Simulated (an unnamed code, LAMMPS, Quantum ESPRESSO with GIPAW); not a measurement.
# 11B and 17O NMR of a model of borate glass, part 3 of 3

LAMMPS, the unnamed code and Quantum ESPRESSO with GIPAW; PBEsol.

So far. Step 3 (Field gradients): Valence density in the ac plane at fractional y = 0.803, with atoms of B and Ca and O within 0.2 Å of it. It is the smooth field of the valence electrons, not physical close to the nuclei.

**5. GIPAW: job nmr**

Level of this step: DFT, PBEsol, plane-wave PAW (pslibrary 1.0.0 recipes), scalar-relativistic, GIPAW shieldings (Quantum ESPRESSO with GIPAW).

A weak, long-wave magnetic field induces currents, and the field that they make at each nucleus is its shielding.

Contents of nmr.in:

```
&inputgipaw
  job = 'nmr'
  prefix = 'x'
  tmp_dir = './tmp/'
  restart_mode = 'from_scratch'
  verbosity = 'low'
  q_gipaw = 0.01
  spline_ps = .true.
  conv_threshold = 1.0d-12
  use_nmr_macroscopic_shape = .false.
  pawproj(1) = .true.
  pawproj(2) = .true.
  pawproj(3) = .true.
/
```

Run with:

```bash
> mpirun -np 4 gipaw.x -in nmr.in > nmr.out
```

Output:

```text
[banner, memory and clock lines left out]
[a note of our patched build left out]

     Parallelizing q-star over 1 images

     IMPORTANT: XC functional enforced from input :
     Exchange-correlation= PBESOL
                           (   1   4  10   8   0   0   0)
     Any further DFT definition will be discarded
     Please, verify this is what you really want

     Check: negative core charge=   -0.000004

     negative rho (up, down):  1.765E-04 0.000E+00
[...]
projs nearly linearly dependent: l=0  n1,n2= 1, 2  s=  0.99168239
[...]
alpha_pv=     76.0903 eV

     spline_ps is .false., expect some extrapolation errors

     q-space interpolation up to    60.00 Rydberg

     GIPAW job: nmr
     NMR macroscopic correction: no
[...]
Computing the magnetic susceptibility     isolve=0    ethr=  0.1000E-11
     Starting from scratch
     k-point #    1 of     1      pool #  1

     End of magnetic susceptibility calculation

     f-sum rule (1st term):
          -230.4069          0.0700          0.0558
             0.0690       -230.3309          0.1924
             0.0555          0.2028       -230.4072

     f-sum rule (2nd term):
            -5.5858         -0.0051          0.0023
            -0.0040         -5.5934         -0.0207
             0.0023         -0.0205         -5.5768

     f-sum rule (should be  -235.9886):
          -235.9927          0.0648          0.0581
             0.0650       -235.9243          0.1718
             0.0578          0.1823       -235.9839

[... susceptibilities left out ...]
     Contributions to the NMR chemical shifts: -------------------------------

     Macroscopic shape contribution in ppm:                    0.00
             0.0000          0.0000          0.0000
             0.0000          0.0000          0.0000
             0.0000          0.0000          0.0000

     Core contribution in ppm:

     Atom  1  B   pos: (  0.811096  0.375513  0.905390)  core sigma:         164.77
     Atom  2  B   pos: (  0.889313  0.110179  0.154524)  core sigma:         164.77
     Atom  3  B   pos: (  0.232817  0.488821  0.047190)  core sigma:         164.77
     Atom  4  B   pos: (  0.698482  0.830419  0.901145)  core sigma:         164.77
     Atom  5  B   pos: (  0.724835  0.053517  0.427270)  core sigma:         164.77
[...]
Atom 12  B   pos: (  0.480005  0.739242  0.412839)  core sigma:         164.77
     Atom 13  Ca  pos: (  0.962137  0.132635  0.702240)  core sigma:        1264.01
     Atom 14  Ca  pos: (  0.285794  0.450223  0.447353)  core sigma:        1264.01
     Atom 15  Ca  pos: (  0.501730  0.176846  0.163569)  core sigma:        1264.01
     Atom 16  Ca  pos: (  0.035331  0.735733  0.108653)  core sigma:        1264.01
     Atom 17  Ca  pos: (  0.342554  0.822576  0.745175)  core sigma:        1264.01
     Atom 18  Ca  pos: (  0.917844  0.367904  0.335507)  core sigma:        1264.01
     Atom 19  O   pos: (  0.753950  0.119590  0.265056)  core sigma:         270.50
     Atom 20  O   pos: (  0.032165  0.122622  0.233007)  core sigma:         270.50
     Atom 21  O   pos: (  0.459902  0.284702  0.631804)  core sigma:         270.50
     Atom 22  O   pos: (  0.541393  0.601689  0.329520)  core sigma:         270.50
     Atom 23  O   pos: (  0.288872  0.213405  0.321224)  core sigma:         270.50
[...]
Atom 42  O   pos: (  0.346544  0.333460  0.897891)  core sigma:         270.50

     Bare contribution in ppm:

     Atom  1  B   pos: (  0.811096  0.375513  0.905390)  bare sigma:         -45.48
[...]
Atom  2  B   pos: (  0.889313  0.110179  0.154524)  bare sigma:         -45.76
[...]
Atom  3  B   pos: (  0.232817  0.488821  0.047190)  bare sigma:         -56.46
[...]
Atom  4  B   pos: (  0.698482  0.830419  0.901145)  bare sigma:         -54.94
[...]
Atom 18  Ca  pos: (  0.917844  0.367904  0.335507)  Total sigma:        1062.94
[...]
Ca     18    anisotropy:    -44.78    eta:    0.4810
[...]
Atom 19  O   pos: (  0.753950  0.119590  0.265056)  Total sigma:         137.22
[...]
O      19    anisotropy:    -61.99    eta:    0.3142
[...]
Atom 20  O   pos: (  0.032165  0.122622  0.233007)  Total sigma:         151.43
[...]
O      20    anisotropy:    -82.76    eta:    0.6339
[...]
Atom 21  O   pos: (  0.459902  0.284702  0.631804)  Total sigma:         131.55
[...]
O      21    anisotropy:    142.71    eta:    0.9108
[...]
Atom 22  O   pos: (  0.541393  0.601689  0.329520)  Total sigma:         153.64
[...]
O      22    anisotropy:   -114.84    eta:    0.8526
[...]
Atom 23  O   pos: (  0.288872  0.213405  0.321224)  Total sigma:          36.02
[...]
O      23    anisotropy:    -97.48    eta:    0.9126
[...]
Atom 24  O   pos: (  0.960480  0.681467  0.627927)  Total sigma:         137.23
[...]
O      24    anisotropy:   -132.65    eta:    0.8701
[...]
Atom 25  O   pos: (  0.827540  0.884771  0.491624)  Total sigma:         133.29
[...]
O      25    anisotropy:    -87.52    eta:    0.7746
[...]
Atom 26  O   pos: (  0.692246  0.322302  0.790611)  Total sigma:         151.73
[...]
O      26    anisotropy:    124.20    eta:    0.7313
[...]
Atom 27  O   pos: (  0.885030  0.639303  0.349201)  Total sigma:          64.14
[...]
O      27    anisotropy:    177.44    eta:    0.5493
[...]
Atom 28  O   pos: (  0.867819 -0.026648  0.039340)  Total sigma:         155.31
[...]
O      28    anisotropy:     59.52    eta:    0.7655
[...]
Atom 29  O   pos: (  0.905309  0.508729  0.841870)  Total sigma:         143.81
[...]
O      29    anisotropy:     81.98    eta:    0.9328
[...]
Atom 30  O   pos: (  0.236987  0.590727  0.830346)  Total sigma:          58.91
[...]
O      30    anisotropy:    130.78    eta:    0.8713
[...]
Atom 31  O   pos: (  0.227848  0.144958  0.713109)  Total sigma:          21.59
[...]
O      31    anisotropy:    284.55    eta:    0.5348
[...]
Atom 32  O   pos: (  0.166273  0.502197  0.197773)  Total sigma:          68.15
[...]
O      32    anisotropy:    179.10    eta:    0.7806
[...]
Atom 33  O   pos: (  0.616205  0.000501  0.840092)  Total sigma:          55.83
[...]
O      33    anisotropy:    174.33    eta:    0.7627
[...]
Atom 34  O   pos: (  0.351921  0.707253  0.504143)  Total sigma:          51.33
[...]
O      34    anisotropy:    156.25    eta:    0.4516
[...]
Atom 35  O   pos: (  0.698991  0.439036  0.160300)  Total sigma:         146.56
[...]
O      35    anisotropy:     96.52    eta:    0.7644
[...]
Atom 36  O   pos: (  0.547525  0.890098  0.405491)  Total sigma:         168.73
[...]
O      36    anisotropy:     74.78    eta:    0.9432
[...]
Atom 37  O   pos: (  0.900685  0.261933  0.060717)  Total sigma:         149.79
[...]
O      37    anisotropy:    -46.21    eta:    0.3450
[...]
Atom 38  O   pos: (  0.271941  0.003805  0.125486)  Total sigma:          63.38
[...]
O      38    anisotropy:    174.29    eta:    0.5712
[...]
Atom 39  O   pos: (  0.630193  0.705294  0.077929)  Total sigma:         137.05
[...]
O      39    anisotropy:    -65.43    eta:    0.5215
[...]
Atom 40  O   pos: (  0.720284  0.207965  0.530589)  Total sigma:         146.95
[...]
O      40    anisotropy:   -104.60    eta:    0.5684
[...]
Atom 41  O   pos: (  0.020929  0.423769  0.573078)  Total sigma:          63.78
[...]
O      41    anisotropy:    148.77    eta:    0.4105
[...]
Atom 42  O   pos: (  0.346544  0.333460  0.897891)  Total sigma:         128.28
[...]
O      42    anisotropy:   -105.25    eta:    0.9694
[...]
```

This build of gipaw.x prints that it isn't audited and that its numbers are no references by themselves.

The f-sum rule, a check on cutoff and mesh, is missed by at most 0.064 electrons on its diagonal, or 0.002 an atom. Its off-diagonal terms don't vanish on a single k-point.

**6. NMR parameters atom by atom**

A spectrum shows classes of sites and no single atoms, so each atom is labelled by its neighbours.

The shieldings hold no macroscopic shape term. Neighbours count within bond cut-offs, each next neighbour once, also across a shared edge; Qn counts bridges to any network cation, and angles are those at anions between two network cations; modifiers count anions within a fixed reach (Li 2.6, Na and Ca 3.0, Sr 3.2, Ba 3.4, K 3.45 Å to O), and bonds to H stay out of an anion's mean; (×n) marks like atoms. Qn is a tetrahedron with n bridging anions; a number in brackets is a coordination number. C_Q is for 11B, 17O and 43Ca.

```csv
atom,surroundings,further,mean bond (Å),bridge angle (°),σ_iso (ppm),span (ppm),C_Q (MHz),η_Q
B1,B[4],next 4 B,1.471,138,88.9,6.3,-0.32,0.59
B2,B[4],next 4 B,1.472,131,88.1,4.5,0.14,0.36
B3,B[3],next 1 B,1.389,125,69.4,41.4,2.37,0.61
B4,B[3],next 2 B,1.378,134,71.7,47.1,2.40,0.53
B5,B[4],next 4 B,1.479,137,88.0,7.3,0.44,0.57
B6,B[3],next 1 B,1.379,142,68.9,35.9,2.30,0.54
B7,B[3],next 3 B,1.372,138,74.8,6.3,2.39,0.19
B8,B[3],next 2 B,1.385,126,68.6,49.1,2.67,0.49
B9,B[3],next 2 B,1.377,131,71.2,39.4,2.37,0.32
B10,B[3],next 3 B,1.374,141,76.2,12.2,2.35,0.11
B11,B[3],next 2 B,1.390,126,68.8,32.1,2.59,0.21
B12,B[3],next 2 B,1.380,137,71.4,47.5,2.32,0.63
Ca13,Ca[7],-,2.452,-,1064,93,3.53,0.06
Ca14,Ca[6],-,2.407,-,1052,108,6.52,0.36
Ca15,Ca[8],-,2.533,-,1049,145,5.42,0.43
Ca16,Ca[7],-,2.416,-,1034,73,-3.14,0.67
Ca17,Ca[5],-,2.296,-,1027,78,4.17,0.88
Ca18,Ca[8],-,2.456,-,1063,52,2.93,0.80
O19,bridging B-O-B,near 2 Ca,1.465,133,137.2,-,-6.14,0.39
O20,bridging B-O-B,near 2 Ca,1.430,142,151.4,-,-6.29,0.06
O21,bridging B-O-B,near 1 Ca,1.410,127,131.5,-,6.90,0.74
O22,bridging B-O-B,near 1 Ca,1.406,131,153.6,-,-5.51,0.18
O23,non-bridging B-O,near 2 Ca,1.351,-,36.0,-,-3.23,0.96
O24,bridging B-O-B,-,1.407,126,137.2,-,-5.83,0.97
O25,bridging B-O-B,near 1 Ca,1.427,136,133.3,-,-6.17,0.40
O26,bridging B-O-B,near 2 Ca,1.395,161,151.7,-,-7.04,0.42
O27,non-bridging B-O,near 2 Ca,1.337,-,64.1,-,3.84,0.59
O28,bridging B-O-B,near 2 Ca,1.462,113,155.3,-,-5.30,0.91
O29,bridging B-O-B,near 1 Ca,1.426,127,143.8,-,-6.23,0.76
O30,non-bridging B-O,near 2 Ca,1.357,-,58.9,-,3.40,0.79
O31,non-bridging B-O,near 2 Ca,1.328,-,21.6,-,5.36,0.10
O32,non-bridging B-O,near 3 Ca,1.373,-,68.2,-,4.10,0.75
O33,non-bridging B-O,near 2 Ca,1.338,-,55.8,-,4.51,0.34
O34,non-bridging B-O,near 2 Ca,1.334,-,51.3,-,3.98,0.24
O35,bridging B-O-B,near 2 Ca,1.446,126,146.6,-,-5.26,0.13
O36,bridging B-O-B,near 1 Ca,1.403,143,168.7,-,-6.91,0.55
O37,bridging B-O-B,near 2 Ca,1.482,137,149.8,-,-6.45,0.19
O38,non-bridging B-O,near 3 Ca,1.375,-,63.4,-,2.87,1.00
O39,bridging B-O-B,-,1.361,156,137.1,-,-6.74,0.47
O40,bridging B-O-B,near 2 Ca,1.462,137,147.0,-,-5.85,0.67
O41,non-bridging B-O,near 3 Ca,1.364,-,63.8,-,3.47,0.94
O42,bridging B-O-B,near 1 Ca,1.419,125,128.3,-,6.37,0.94
```

Gathered by surroundings (P_Q = |C_Q| (1 + η²/3)^½):

```csv
nucleus,surroundings,atoms,scale,mean (ppm),range (ppm),mean P_Q (MHz)
11B,B[3],9,σ_iso,71.2,68.6 to 76.2,2.49
11B,B[4],3,σ_iso,88.3,88.0 to 88.9,0.31
17O,non-bridging B-O,9,σ_iso,53.7,21.6 to 68.2,4.13
17O,bridging B-O-B,15,σ_iso,144.8,128.3 to 168.7,6.55
43Ca,Ca[5],1,σ_iso,1027,-,4.68
43Ca,Ca[7],2,σ_iso,1049,1034 to 1064,3.45
43Ca,Ca[6],1,σ_iso,1052,-,6.66
43Ca,Ca[8],2,σ_iso,1056,1049 to 1063,4.41
```

**7. Results**

```json
{"non-bridging anions per network cation": "0.75", "share of four-coordinate boron": "3 of 12", "11B, B with 3 neighbours": "9 atoms, mean σ_iso 71.2 ppm, mean P_Q 2.49 MHz", "11B, B with 4 neighbours": "3 atoms, mean σ_iso 88.3 ppm, mean P_Q 0.31 MHz", "17O, non-bridging B-O": "9 atoms, mean σ_iso 53.7 ppm, mean P_Q 4.13 MHz", "17O, bridging B-O-B": "15 atoms, mean σ_iso 144.8 ppm, mean P_Q 6.55 MHz", "43Ca, Ca with 5 neighbours": "1 atom, mean σ_iso 1027 ppm, mean P_Q 4.68 MHz", "43Ca, Ca with 7 neighbours": "2 atoms, mean σ_iso 1049 ppm, mean P_Q 3.45 MHz", "43Ca, Ca with 6 neighbours": "1 atom, mean σ_iso 1052 ppm, mean P_Q 6.66 MHz", "43Ca, Ca with 8 neighbours": "2 atoms, mean σ_iso 1056 ppm, mean P_Q 4.41 MHz"}
```

In words: The 42 atoms fall into 8 classes of surroundings; 11B covers σ_iso 68.6 to 88.9 ppm over B[3] and B[4]. Higher coordination shields B: the mean shift (read from the shieldings) drops by 17 ppm for each further neighbour. Planar BO3 has the far larger coupling (P_Q 2.5 against 0.3 MHz), which broadens its line and pulls it towards the narrow BO4 line, the more so the weaker the magnet. Non-bridging oxygens have smaller couplings than bridging ones (mean P_Q 4.1 against 6.5 MHz), as their bonds to the modifiers are more ionic. The 43Ca classes overlap, and bond length explains only part of their spread (correlation with the shift (read from the shieldings) -0.65 over 6 atoms). Over the 9 sites of class B[3], σ_iso falls with the mean bond length, by 3.5 ppm for each 0.01 Å (correlation -0.80). The cell shrank by 11.7 % in volume. A cell this small, quenched at 20 K/ps, samples local units but gives no reliable shares of them. Strain and the lack of motion tend to raise the couplings of tetrahedral and modifier sites above measured ones. In tests on four oxide crystals this set-up gave field gradients 4 to 9 % above those of a second PAW code at oxygen, and 6 % below at Al in corundum. Semilocal functionals place the empty d states of Ca too low, which deshields neighbouring O and F too much. The response used a single k-point, (¼, ¼, ¼). In tests on three oxide cells of about 25 atoms that left errors of 1 to 3.5 ppm on Si and Al, under 1 ppm on B, Li and H and 5 to 12 ppm on O (r.m.s., against a shifted 2×2×2 mesh); other nuclei were not tested. Spans missed by up to 10 ppm on Si and Al and by tens of ppm on O, so none are given for anions.

[Banner, clock, file and message-heading lines were taken out of the pw.x and gipaw.x logs.]

[Logs are printed without paths, hosts, clocks, repeated set-up lines and the standing remarks that a program may print on its own settings, such as how far it seeks lower states.]

[Hosts, paths, dates, database ids (printed as entryN), source tags and the programs' standing remarks are cut or masked in the printed files.]

[Where a shifted k mesh is named, it is that of the shielding runs; field gradients and relaxations by the unnamed code can have run on the unshifted mesh.]

[This study's Quantum ESPRESSO runs used a patched development version (8.0dev).]
